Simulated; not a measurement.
Computed results, one entry a study.

**Electron–phonon scattering in Au-Al-Al-Au stack of (111) layers**

The cell holds 4 atoms: 2 Au and 2 Al. Cell: a = 2.919 Å, b = 2.919 Å, c = 37.830 Å, α = 90.0°, β = 90.0°, γ = 120.0°. Vacuum lies along c.

- method: DFT PBEsol, scalar-relativistic, plane waves, PAW; PAW set soft_1
- program: unnamed code
- settings of one run: cutoff 420 eV, 12×12×1 k-mesh, Methfessel-Paxton occupations, smearing width 0.2 eV, 18×18×1 scattering mesh, 3×3×1 q-mesh, PAW set soft 1
- cost: 9 runs, 23 min in all on 4 threads of Arm Neoverse V1, shared host (the runs of this entry)
- notes: Values taken over the cell’s volume include its vacuum. The program’s warnings: symmetry narrowed by fft grid. No spin–orbit coupling, which matters for Au. The structure is a hand-built model. In the run quoted no mode is imaginary at the wavevectors of the 3×3×1 mesh; another run of the session found or stopped at an imaginary mode. A coarser run stopped at an imaginary mode, so the soft modes hang on the meshes. Only scattering by harmonic phonons counts; impurities, grain boundaries and thermal expansion are left out. The structure was built by hand as an ordered model, and its stability against other phases was not tested.
- run: PBEsol, q 3×3×1, k 12×12×1, scattering 18×18×1
- coupling constant λ: 0.413
- log mean phonon energy ħω_log: 10.6 meV
- states at the Fermi level: 0.697 states/eV/spin/cell
- sheet resistance at 300 K: 82.6 Ω per square
- change between its two finest scattering meshes: λ 3 %, resistivity at 300 K 4 %
- time of that run: 7.9 min

On the last rung that gave a resistivity at the base settings (q 3×3×1, k 12×12×1, scattering 18×18×1), Au-Al-Al-Au stack of (111) layers has λ = 0.41 and a phonon-limited sheet resistance of 82.6 Ω per square at 300 K.

[Hosts, paths, dates, database ids (printed as entryN), source tags and the programs' standing remarks are cut or masked in the printed files.]
